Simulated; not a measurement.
# KCl (001) on ZrN(001): work function and capacitance, part 4 of 5

Wanted: Δφ, ε and EOT of KCl (001) on ZrN(001).

Plane-wave DFT, LDA, built-in PAW.

So far, work function, upper face (eV): step 2 (the bare metal) 2.69; step 3 (18 atoms, units 1) 1.85; step 6 (20 atoms, units 2) 1.69.

## (9) Film on the metal, relaxed, 22 atoms, units 3

System of this step: 3 units of KCl (001) on ZrN(001). The cell holds 22 atoms: 8 Zr, 8 N, 3 K and 3 Cl. Its edges and angles: a = 4.448 Å, b = 4.448 Å, c = 34.231 Å, α = 90.0°, β = 90.0°, γ = 90.0°. Regions: metal, 16 atoms (8 Zr and 8 N); film, 6 atoms (3 K and 3 Cl). Vacuum lies along c.

The next thickness, treated alike, to see whether the work function has settled and what the added layers screen.

input.yaml reads:

```yaml
crystal:
  lattice:
    - [4.44770165, 0.0, 0.0]
    - [0.0, 4.44770165, 0.0]
    - [0.0, 0.0, 34.2314997486]
  atoms:
    - { symbol: Zr, position: [0.0, 0.5, 0.2629157374] }
    - { symbol: Zr, position: [0.5, 0.0, 0.2629157374] }
    - { symbol: "N", position: [0.0, 0.0, 0.2629157374] }
    - { symbol: "N", position: [0.5, 0.5, 0.2629157374] }
    - { symbol: Zr, position: [0.0, 0.0, 0.3314004158] }
    - { symbol: Zr, position: [0.5, 0.5, 0.3314004158] }
    - { symbol: "N", position: [0.0, 0.5, 0.3314004158] }
    - { symbol: "N", position: [0.5, 0.0, 0.3314004158] }
    - { symbol: Zr, position: [0.0, 0.5, 0.3998850941] }
    - { symbol: Zr, position: [0.5, 0.0, 0.3998850941] }
    - { symbol: "N", position: [0.0, 0.0, 0.3998850941] }
    - { symbol: "N", position: [0.5, 0.5, 0.3998850941] }
    - { symbol: Zr, position: [0.0, 0.0, 0.4683697725] }
    - { symbol: Zr, position: [0.5, 0.5, 0.4683697725] }
    - { symbol: "N", position: [0.0, 0.5, 0.4683697725] }
    - { symbol: "N", position: [0.5, 0.0, 0.4683697725] }
    - { symbol: K, position: [0.5, 0.5, 0.553335375] }
    - { symbol: Cl, position: [0.0, 0.0, 0.553335375] }
    - { symbol: K, position: [0.0, 0.0, 0.6452098188] }
    - { symbol: Cl, position: [0.5, 0.5, 0.6452098188] }
    - { symbol: K, position: [0.5, 0.5, 0.7370842626] }
    - { symbol: Cl, position: [0.0, 0.0, 0.7370842626] }
kpoints:
  mp_grid: { grid: [8, 8, 1] }
hamiltonian:
  xc: lda
scf:
  occupations: { method: fermi_dirac, width: 0.1 }
  convergence: { dr2_threshold: 1.0e-09 }
efield:
  axis: 3
  dipole_correction: true
  ramp_position: 0.97
  ramp_width: 0.06
relax:
  f_tol: 0.01
  max_steps: 90
  constraints: [{ sites: [0, 1, 2, 3, 4, 5, 6, 7] }]
output:
  write_potential: true
  write_density: true
  volumetric_format: npy
```

Started as:

```console
> dft run input.yaml --threads 4 --pin off --max-ram 12288MiB --backend cpu --events-out ev --progress --plain --runs-dir out
```

Numbers of over 12 decimals in the logs are rounded to 6 here.

Log:

```text
[...]
Crystal: 22 atoms, lattice volume = 677.169 Å³
Basis set: ecut = 420 eV, 13355 PW (Γ)
Bands: 114, of which v1, the nominal top of the filled ones, is band 92 counted from 1 (91 counted from 0)
Symmetry: 8 space group operations
[...]
k-points: 15 of 64
[...]
- { symbol: Zr, position: [0.5, 0.5, 0.460130] }
    - { symbol: N, position: [0, 0.5, 0.465916] }
    - { symbol: N, position: [0.5, 0.0, 0.465916] }
    - { symbol: K, position: [0.5, 0.5, 0.552991] }
    - { symbol: Cl, position: [0, 0.0, 0.548648] }
    - { symbol: K, position: [0, 0.0, 0.638701] }
    - { symbol: Cl, position: [0.5, 0.5, 0.639295] }
    - { symbol: K, position: [0.5, 0.5, 0.726654] }
    - { symbol: Cl, position: [0, 0.0, 0.726434] }
[key lines of the parts left out:]
SCF converged after 8 iterations
Free energy (F): -43270.562663 eV
Fermi energy:    5.431180 eV
Dipole field:    D = 0.041774 V/Å  (p = 0.156330 e·Å, saw-weighted, corrected)
Work function:   Φ+ = 1.6320 eV   Φ− = 3.0620 eV
```

The job ended after 4.3 min (4 threads of Arm Neoverse V2, shared host; peak memory 2.1 GiB; 17 min of CPU time).

Relaxation path:

| step | energy less that of the first step (eV) | largest force component (eV/Å) |
| --- | --- | --- |
| 1 | 0.0000 | 3.2862 |
| 2 | -0.4185 | 0.3352 |
| 3 | -0.5159 | 0.1033 |
| 4 | -0.5268 | 0.0536 |
| 5 | -0.5277 | 0.0258 |
| 6 | -0.5278 | 0.0034 |

The run keeps the 8 symmetry operations that it works with, so distortions that break them were not tested.

The atoms that moved most (Å):

| atom | dx | dy | dz | length |
| --- | --- | --- | --- | --- |
| Cl22 | 0.000 | 0.000 | -0.365 | 0.365 |
| K21 | 0.000 | 0.000 | -0.357 | 0.357 |
| Zr14 | 0.000 | 0.000 | -0.282 | 0.282 |
| K19 | 0.000 | 0.000 | -0.223 | 0.223 |
| Cl20 | 0.000 | 0.000 | -0.202 | 0.202 |
| Cl18 | 0.000 | 0.000 | -0.160 | 0.160 |
| Zr13 | 0.000 | 0.000 | -0.143 | 0.143 |
| N15 | 0.000 | 0.000 | -0.084 | 0.084 |

Final coordinates:

```xyz
22
Lattice="4.4477 0.0000 0.0000 0.0000 4.4477 0.0000 0.0000 0.0000 34.2315" Properties=species:S:1:pos:R:3
Zr    0.0000    2.2239    9.0000
Zr    2.2239    0.0000    9.0000
N     0.0000    0.0000    9.0000
N     2.2239    2.2239    9.0000
Zr    0.0000    0.0000   11.3443
Zr    2.2239    2.2239   11.3443
N     0.0000    2.2239   11.3443
N     2.2239    0.0000   11.3443
Zr    0.0000    2.2239   13.6278
Zr    2.2239    0.0000   13.6278
N     0.0000    0.0000   13.6500
N     2.2239    2.2239   13.6061
Zr    0.0000    0.0000   15.8903
Zr    2.2239    2.2239   15.7509
N     0.0000    2.2239   15.9490
N     2.2239    0.0000   15.9490
K     2.2239    2.2239   18.9297
Cl    0.0000    0.0000   18.7810
K     0.0000    0.0000   21.8637
Cl    2.2239    2.2239   21.8840
K     2.2239    2.2239   24.8745
Cl    0.0000    0.0000   24.8669
```

The relaxation took 6 steps and lowered the energy by 0.53 eV; the largest force on the free atoms ends at 0.0034 eV/Å.

The work function is now 1.63 eV, -1.05 eV from the bare metal.

## (10) Single point, 22 atoms, units 3, field 0.1 V/Å

input.yaml reads:

```yaml
crystal:
  lattice:
    - [4.44770165, 0.0, 0.0]
    - [0.0, 4.44770165, 0.0]
    - [0.0, 0.0, 34.2314997486]
  atoms:
    - { symbol: Zr, position: [0.0, 0.5, 0.2629157374] }
    - { symbol: Zr, position: [0.5, 0.0, 0.2629157374] }
    - { symbol: "N", position: [0.0, 0.0, 0.2629157374] }
    - { symbol: "N", position: [0.5, 0.5, 0.2629157374] }
    - { symbol: Zr, position: [0.0, 0.0, 0.3314004158] }
    - { symbol: Zr, position: [0.5, 0.5, 0.3314004158] }
    - { symbol: "N", position: [0.0, 0.5, 0.3314004158] }
    - { symbol: "N", position: [0.5, 0.0, 0.3314004158] }
    - { symbol: Zr, position: [0.0, 0.5, 0.3981057773] }
    - { symbol: Zr, position: [0.5, 0.0, 0.3981057773] }
    - { symbol: "N", position: [0.0, 0.0, 0.3987541108] }
    - { symbol: "N", position: [0.5, 0.5, 0.3974736123] }
    - { symbol: Zr, position: [0.0, 0.0, 0.4642002139] }
    - { symbol: Zr, position: [0.5, 0.5, 0.4601300646] }
    - { symbol: "N", position: [0.0, 0.5, 0.4659159139] }
    - { symbol: "N", position: [0.5, 0.0, 0.4659159139] }
    - { symbol: K, position: [0.5, 0.5, 0.5529910931] }
    - { symbol: Cl, position: [0.0, 0.0, 0.5486476079] }
    - { symbol: K, position: [0.0, 0.0, 0.6387010719] }
    - { symbol: Cl, position: [0.5, 0.5, 0.6392947646] }
    - { symbol: K, position: [0.5, 0.5, 0.7266539449] }
    - { symbol: Cl, position: [0.0, 0.0, 0.7264344517] }
kpoints:
  mp_grid: { grid: [8, 8, 1] }
hamiltonian:
  xc: lda
scf:
  occupations: { method: fermi_dirac, width: 0.1 }
  convergence: { dr2_threshold: 1.0e-10 }
efield:
  axis: 3
  dipole_correction: true
  ramp_position: 0.97
  ramp_width: 0.06
  amplitude: 0.1
output:
  write_potential: true
  write_density: true
  volumetric_format: npy
```

Log:

```text
[...]
Crystal: 22 atoms, lattice volume = 677.169 Å³
Basis set: ecut = 420 eV, 13355 PW (Γ)
Bands: 114, of which v1, the nominal top of the filled ones, is band 92 counted from 1 (91 counted from 0)
Symmetry: 8 space group operations
[...]
k-points: 15 of 64
[...]
k-point 0: bands = [... 88 lower, 2.9298, 2.9298, 3.0492, 3.0492, 3.5950, 4.4323, 4.6304, 4.6304, ... 18 higher]
  k-point 1: bands = [... 88 lower, 2.8883, 3.0760, 3.2617, 3.5377, 4.2134, 4.6798, 4.8588, 4.8773, ... 18 higher]
  k-point 2: bands = [... 88 lower, 3.0200, 4.0804, 4.2210, 4.6039, 4.8240, 4.9618, 5.2882, 5.4528, ... 18 higher]
  k-point 14: bands = [... 88 lower, 6.1192, 6.6441, 6.6441, 6.9826, 6.9826, 7.3280, 7.6192, 7.6192, ... 18 higher]
[key lines of the parts left out:]
SCF converged after 27 iterations
Free energy (F): -43270.589265 eV
Fermi energy:    5.377025 eV
Dipole field:    D = 0.099846 V/Å  (p = 0.373649 e·Å, saw-weighted, corrected)
```

Run time: 2.2 min. Hardware: 4 threads; peak memory 2.4 GiB.

The dipole is 0.374 e·Å.

## (11) Atoms held, 22 atoms, units 3, field -0.1 V/Å

input.yaml, as its differences from that of step 10:

```diff
@@ -40,3 +40,3 @@
   ramp_width: 0.06
-  amplitude: 0.1
+  amplitude: -0.1
 output:
```

Log:

```text
[...]
Crystal: 22 atoms, lattice volume = 677.169 Å³
Basis set: ecut = 420 eV, 13355 PW (Γ)
Bands: 114, of which v1, the nominal top of the filled ones, is band 92 counted from 1 (91 counted from 0)
Symmetry: 8 space group operations
[...]
k-points: 15 of 64
[...]
k-point 0: bands = [... 88 lower, 2.9940, 2.9940, 3.1172, 3.1172, 3.6612, 4.5005, 4.6960, 4.6960, ... 18 higher]
  k-point 1: bands = [... 88 lower, 2.9541, 3.1440, 3.3286, 3.6048, 4.2795, 4.7454, 4.9244, 4.9455, ... 18 higher]
  k-point 2: bands = [... 88 lower, 3.0860, 4.1488, 4.2885, 4.6709, 4.8898, 5.0289, 5.3544, 5.5531, ... 18 higher]
  k-point 14: bands = [... 88 lower, 6.1890, 6.7213, 6.7213, 7.0284, 7.0284, 7.3961, 7.6878, 7.6878, ... 18 higher]
[key lines of the parts left out:]
SCF converged after 43 iterations
Free energy (F): -43270.558440 eV
Fermi energy:    5.446620 eV
Dipole field:    D = -0.019863 V/Å  (p = -0.074335 e·Å, saw-weighted, corrected)
```

Wall time 2.9 min (4 threads); peak memory 2.4 GiB.

The dipole is -0.0743 e·Å.

## (12) Film on the metal, relaxed, 26 atoms, units 5

System of this step: 5 units of KCl (001) on ZrN(001). The cell holds 26 atoms: 8 Zr, 8 N, 5 K and 5 Cl. Cell: a = 4.448 Å, b = 4.448 Å, c = 40.521 Å, α = 90.0°, β = 90.0°, γ = 90.0°. Regions: metal, 16 atoms (8 Zr and 8 N); film, 10 atoms (5 K and 5 Cl). Vacuum lies along c.

The next thickness, treated alike, to see whether the work function has settled and what the added layers screen.

input.yaml reads:

```yaml
crystal:
  lattice:
    - [4.44770165, 0.0, 0.0]
    - [0.0, 4.44770165, 0.0]
    - [0.0, 0.0, 40.5214997486]
  atoms:
    - { symbol: Zr, position: [0.0, 0.5, 0.2221043164] }
    - { symbol: Zr, position: [0.5, 0.0, 0.2221043164] }
    - { symbol: "N", position: [0.0, 0.0, 0.2221043164] }
    - { symbol: "N", position: [0.5, 0.5, 0.2221043164] }
    - { symbol: Zr, position: [0.0, 0.0, 0.2799583757] }
    - { symbol: Zr, position: [0.5, 0.5, 0.2799583757] }
    - { symbol: "N", position: [0.0, 0.5, 0.2799583757] }
    - { symbol: "N", position: [0.5, 0.0, 0.2799583757] }
    - { symbol: Zr, position: [0.0, 0.5, 0.337812435] }
    - { symbol: Zr, position: [0.5, 0.0, 0.337812435] }
    - { symbol: "N", position: [0.0, 0.0, 0.337812435] }
    - { symbol: "N", position: [0.5, 0.5, 0.337812435] }
    - { symbol: Zr, position: [0.0, 0.0, 0.3956664943] }
    - { symbol: Zr, position: [0.5, 0.5, 0.3956664943] }
    - { symbol: "N", position: [0.0, 0.5, 0.3956664943] }
    - { symbol: "N", position: [0.5, 0.0, 0.3956664943] }
    - { symbol: K, position: [0.5, 0.5, 0.4674432059] }
    - { symbol: Cl, position: [0.0, 0.0, 0.4674432059] }
    - { symbol: K, position: [0.0, 0.0, 0.5450563253] }
    - { symbol: Cl, position: [0.5, 0.5, 0.5450563253] }
    - { symbol: K, position: [0.5, 0.5, 0.6226694447] }
    - { symbol: Cl, position: [0.0, 0.0, 0.6226694447] }
    - { symbol: K, position: [0.0, 0.0, 0.7002825642] }
    - { symbol: Cl, position: [0.5, 0.5, 0.7002825642] }
    - { symbol: K, position: [0.5, 0.5, 0.7778956836] }
    - { symbol: Cl, position: [0.0, 0.0, 0.7778956836] }
kpoints:
  mp_grid: { grid: [8, 8, 1] }
hamiltonian:
  xc: lda
scf:
  occupations: { method: fermi_dirac, width: 0.1 }
  convergence: { dr2_threshold: 1.0e-09 }
efield:
  axis: 3
  dipole_correction: true
  ramp_position: 0.97
  ramp_width: 0.06
relax:
  f_tol: 0.01
  max_steps: 90
  constraints: [{ sites: [0, 1, 2, 3, 4, 5, 6, 7] }]
output:
  write_potential: true
  write_density: true
  volumetric_format: npy
```

Log:

```text
[...]
Crystal: 26 atoms, lattice volume = 801.598 Å³
Basis set: ecut = 420 eV, 15807 PW (Γ)
Bands: 134, of which v1, the nominal top of the filled ones, is band 108 counted from 1 (107 counted from 0)
Symmetry: 8 space group operations
[...]
k-points: 15 of 64
[...]
- { symbol: Cl, position: [0, 0.0, 0.463463] }
    - { symbol: K, position: [0, 0.0, 0.539257] }
    - { symbol: Cl, position: [0.5, 0.5, 0.539803] }
    - { symbol: K, position: [0.5, 0.5, 0.614298] }
    - { symbol: Cl, position: [0, 0.0, 0.613631] }
    - { symbol: K, position: [0, 0.0, 0.688583] }
    - { symbol: Cl, position: [0.5, 0.5, 0.688398] }
    - { symbol: K, position: [0.5, 0.5, 0.762212] }
    - { symbol: Cl, position: [0, 0.0, 0.762690] }
[key lines of the parts left out:]
SCF converged after 7 iterations
Free energy (F): -48359.098334 eV
Fermi energy:    5.418237 eV
Dipole field:    D = 0.033674 V/Å  (p = 0.149172 e·Å, saw-weighted, corrected)
Work function:   Φ+ = 1.6984 eV   Φ− = 3.0628 eV
```

Wall time 8.7 min (4 threads); peak memory 2.7 GiB.

Relaxation path:

| step | energy less that of the first step (eV) | largest force component (eV/Å) |
| --- | --- | --- |
| 1 | 0.0000 | 3.2872 |
| 2 | -0.4192 | 0.3372 |
| 3 | -0.5224 | 0.1084 |
| 4 | -0.5495 | 0.0581 |
| 5 | -0.5587 | 0.0608 |
| 6 | -0.5619 | 0.0386 |
| 7 | -0.5627 | 0.0262 |
| 8 | -0.5628 | 0.0089 |

The run keeps the 8 symmetry operations that it works with, so distortions that break them were not tested.

The atoms that moved most (Å):

| atom | dx | dy | dz | length |
| --- | --- | --- | --- | --- |
| K25 | 0.000 | 0.000 | -0.636 | 0.636 |
| Cl26 | 0.000 | 0.000 | -0.616 | 0.616 |
| Cl24 | 0.000 | 0.000 | -0.482 | 0.482 |
| K23 | 0.000 | 0.000 | -0.474 | 0.474 |
| Cl22 | 0.000 | 0.000 | -0.366 | 0.366 |
| K21 | 0.000 | 0.000 | -0.339 | 0.339 |
| Zr14 | 0.000 | 0.000 | -0.283 | 0.283 |
| K19 | 0.000 | 0.000 | -0.235 | 0.235 |

The relaxed structure:

```cif
data_structure
_symmetry_space_group_name_H-M 'P 1'
_symmetry_Int_Tables_number 1
_cell_length_a 4.4477
_cell_length_b 4.4477
_cell_length_c 40.5215
_cell_angle_alpha 90.000
_cell_angle_beta 90.000
_cell_angle_gamma 90.000
_cell_volume 801.60
loop_
_atom_site_label
_atom_site_type_symbol
_atom_site_fract_x
_atom_site_fract_y
_atom_site_fract_z
_atom_site_occupancy
Zr1 Zr 0.00000 0.50000 0.22210 1
Zr2 Zr 0.50000 0.00000 0.22210 1
N3 N 0.00000 0.00000 0.22210 1
N4 N 0.50000 0.50000 0.22210 1
Zr5 Zr 0.00000 0.00000 0.27996 1
Zr6 Zr 0.50000 0.50000 0.27996 1
N7 N 0.00000 0.50000 0.27996 1
N8 N 0.50000 0.00000 0.27996 1
Zr9 Zr 0.00000 0.50000 0.33631 1
Zr10 Zr 0.50000 0.00000 0.33631 1
N11 N 0.00000 0.00000 0.33687 1
N12 N 0.50000 0.50000 0.33576 1
Zr13 Zr 0.00000 0.00000 0.39214 1
Zr14 Zr 0.50000 0.50000 0.38867 1
N15 N 0.00000 0.50000 0.39360 1
N16 N 0.50000 0.00000 0.39360 1
K17 K 0.50000 0.50000 0.46698 1
Cl18 Cl 0.00000 0.00000 0.46346 1
K19 K 0.00000 0.00000 0.53926 1
Cl20 Cl 0.50000 0.50000 0.53980 1
K21 K 0.50000 0.50000 0.61430 1
Cl22 Cl 0.00000 0.00000 0.61363 1
K23 K 0.00000 0.00000 0.68858 1
Cl24 Cl 0.50000 0.50000 0.68840 1
K25 K 0.50000 0.50000 0.76221 1
Cl26 Cl 0.00000 0.00000 0.76269 1
```

Running mean over 2.344 and then 3.145 Å of the planar mean; the ramp of the sawtooth is left out. Electron's electrostatic potential energy less the Fermi level against z:

| z (Å) | electron's electrostatic potential energy less the Fermi level (eV) |
| --- | --- |
| 4 | 3.04 |
| 5 | 2.94 |
| 6 | 2.27 |
| 7 | -0.924 |
| 8 | -5.47 |
| 9 | -9.71 |
| 10 | -11.7 |
| 11 | -12.0 |
| 12 | -12.2 |
| 13 | -12.4 |
| 14 | -12.5 |
| 15 | -12.1 |
| 16 | -9.85 |
| 17 | -6.89 |
| 18 | -4.68 |
| 19 | -3.42 |
| 20 | -3.51 |
| 21 | -3.52 |
| 22 | -3.39 |
| 23 | -3.43 |
| 24 | -3.37 |
| 25 | -3.25 |
| 26 | -3.35 |
| 27 | -3.32 |
| 28 | -3.22 |
| 29 | -3.34 |
| 30 | -3.31 |
| 31 | -2.95 |
| 32 | -1.62 |
| 33 | 0.306 |
| 34 | 1.52 |
| 35 | 1.69 |
| 36 | 1.70 |
| 37 | 1.70 |

The relaxation took 8 steps and lowered the energy by 0.56 eV; the largest force on the free atoms ends at 0.0089 eV/Å.

By hand: a sheet of dipoles makes a step −p/(ε₀A) in the electron's potential. With e/ε₀ = 180.95 V·Å, p = 0.1492 e·Å and A = 19.78 Å², that is −180.95 × (0.1492) / 19.78 = -1.365 eV, and the two vacuum levels of the run differ by -1.364 eV.

The work function is now 1.70 eV, -0.99 eV from the bare metal.

## (13) Atoms held, 26 atoms, units 5, field 0.1 V/Å

input.yaml reads:

```yaml
crystal:
  lattice:
    - [4.44770165, 0.0, 0.0]
    - [0.0, 4.44770165, 0.0]
    - [0.0, 0.0, 40.5214997486]
  atoms:
    - { symbol: Zr, position: [0.0, 0.5, 0.2221043164] }
    - { symbol: Zr, position: [0.5, 0.0, 0.2221043164] }
    - { symbol: "N", position: [0.0, 0.0, 0.2221043164] }
    - { symbol: "N", position: [0.5, 0.5, 0.2221043164] }
    - { symbol: Zr, position: [0.0, 0.0, 0.2799583757] }
    - { symbol: Zr, position: [0.5, 0.5, 0.2799583757] }
    - { symbol: "N", position: [0.0, 0.5, 0.2799583757] }
    - { symbol: "N", position: [0.5, 0.0, 0.2799583757] }
    - { symbol: Zr, position: [0.0, 0.5, 0.3363062186] }
    - { symbol: Zr, position: [0.5, 0.0, 0.3363062186] }
    - { symbol: "N", position: [0.0, 0.0, 0.3368691349] }
    - { symbol: "N", position: [0.5, 0.5, 0.3357614213] }
    - { symbol: Zr, position: [0.0, 0.0, 0.3921391492] }
    - { symbol: Zr, position: [0.5, 0.5, 0.3886733731] }
    - { symbol: "N", position: [0.0, 0.5, 0.3936021014] }
    - { symbol: "N", position: [0.5, 0.0, 0.3936021014] }
    - { symbol: K, position: [0.5, 0.5, 0.466979889] }
    - { symbol: Cl, position: [0.0, 0.0, 0.4634631296] }
    - { symbol: K, position: [0.0, 0.0, 0.5392572903] }
    - { symbol: Cl, position: [0.5, 0.5, 0.539802559] }
    - { symbol: K, position: [0.5, 0.5, 0.6142979398] }
    - { symbol: Cl, position: [0.0, 0.0, 0.6136313299] }
    - { symbol: K, position: [0.0, 0.0, 0.6885825178] }
    - { symbol: Cl, position: [0.5, 0.5, 0.6883979964] }
    - { symbol: K, position: [0.5, 0.5, 0.7622121023] }
    - { symbol: Cl, position: [0.0, 0.0, 0.7626902889] }
kpoints:
  mp_grid: { grid: [8, 8, 1] }
hamiltonian:
  xc: lda
scf:
  occupations: { method: fermi_dirac, width: 0.1 }
  convergence: { dr2_threshold: 1.0e-10 }
efield:
  axis: 3
  dipole_correction: true
  ramp_position: 0.97
  ramp_width: 0.06
  amplitude: 0.1
output:
  write_potential: true
  write_density: true
  volumetric_format: npy
```

Log:

```text
[...]
Crystal: 26 atoms, lattice volume = 801.598 Å³
Basis set: ecut = 420 eV, 15807 PW (Γ)
Bands: 134, of which v1, the nominal top of the filled ones, is band 108 counted from 1 (107 counted from 0)
Symmetry: 8 space group operations
[...]
k-points: 15 of 64
[...]
k-point 0: bands = [... 104 lower, 2.8710, 2.8710, 2.9900, 2.9900, 3.5363, 4.3740, 4.5717, 4.5717, ... 22 higher]
  k-point 1: bands = [... 104 lower, 2.8274, 3.0174, 3.2012, 3.4786, 4.1546, 4.6210, 4.7996, 4.8187, ... 22 higher]
  k-point 2: bands = [... 104 lower, 2.9594, 4.0212, 4.1606, 4.5445, 4.7648, 4.9026, 5.2289, 5.3944, ... 22 higher]
  k-point 14: bands = [... 104 lower, 6.0625, 6.5851, 6.5851, 6.7784, 6.7784, 7.2662, 7.3713, 7.3713, ... 22 higher]
[key lines of the parts left out:]
SCF converged after 23 iterations
Free energy (F): -48359.126785 eV
Fermi energy:    5.318010 eV
Dipole field:    D = 0.093966 V/Å  (p = 0.416263 e·Å, saw-weighted, corrected)
```

Run time: 3.2 min. Hardware: 4 threads; peak memory 3.2 GiB; 13 min of CPU time.

The dipole is 0.416 e·Å.

## (14) Atoms held, 26 atoms, units 5, field -0.1 V/Å

input.yaml, as its differences from that of step 13:

```diff
@@ -44,3 +44,3 @@
   ramp_width: 0.06
-  amplitude: 0.1
+  amplitude: -0.1
 output:
```

Log:

```text
[...]
Crystal: 26 atoms, lattice volume = 801.598 Å³
Basis set: ecut = 420 eV, 15807 PW (Γ)
Bands: 134, of which v1, the nominal top of the filled ones, is band 108 counted from 1 (107 counted from 0)
Symmetry: 8 space group operations
[...]
k-points: 15 of 64
[...]
k-point 0: bands = [... 104 lower, 3.0056, 3.0056, 3.1281, 3.1281, 3.6728, 4.5125, 4.7075, 4.7075, ... 22 higher]
  k-point 1: bands = [... 104 lower, 2.9634, 3.1557, 3.3382, 3.6160, 4.2910, 4.7568, 4.9354, 4.9572, ... 22 higher]
  k-point 2: bands = [... 104 lower, 3.0956, 4.1599, 4.2983, 4.6818, 4.9009, 5.0399, 5.3654, 5.5650, ... 22 higher]
  k-point 14: bands = [... 104 lower, 6.2005, 6.7326, 6.7326, 6.8595, 6.8595, 7.4037, 7.4064, 7.4064, ... 22 higher]
[key lines of the parts left out:]
SCF converged after 32 iterations
Free energy (F): -48359.097613 eV
Fermi energy:    5.457967 eV
Dipole field:    D = -0.031151 V/Å  (p = -0.137994 e·Å, saw-weighted, corrected)
```

Wall time 4.2 min (4 threads); peak memory 3.2 GiB.

The dipole is -0.138 e·Å.

## (15) Work function against thickness

This step: plane-wave DFT, LDA, built-in PAW; work function against the film's thickness.

The runs are now put side by side.

Table of work function, upper face by units of the film:

| units of the film | work function, upper face (eV) |
| --- | --- |
| 0.00 | 2.69 |
| 1.00 | 1.85 |
| 2.00 | 1.69 |
| 3.00 | 1.63 |
| 5.00 | 1.70 |

Dipole along the normal against units of the film:

| units of the film | dipole along the normal (e·Å) |
| --- | --- |
| 0.00 | 0.0441 |
| 1.00 | 0.131 |
| 2.00 | 0.149 |
| 3.00 | 0.156 |
| 5.00 | 0.149 |

(Part 4 of 5 ends here.)

[Logs are printed without paths, hosts, clocks, repeated set-up lines and the standing remarks that a program may print on its own settings, such as how far it seeks lower states.]

[Hosts, paths, dates, database ids (printed as entryN), source tags and the programs' standing remarks are cut or masked in the printed files.]

[Maps of the electrostatic potential energy from the program leave out the sawtooth potential of an applied field or a dipole correction, so their vacuum need not be flat; planar profiles and work functions include it.]
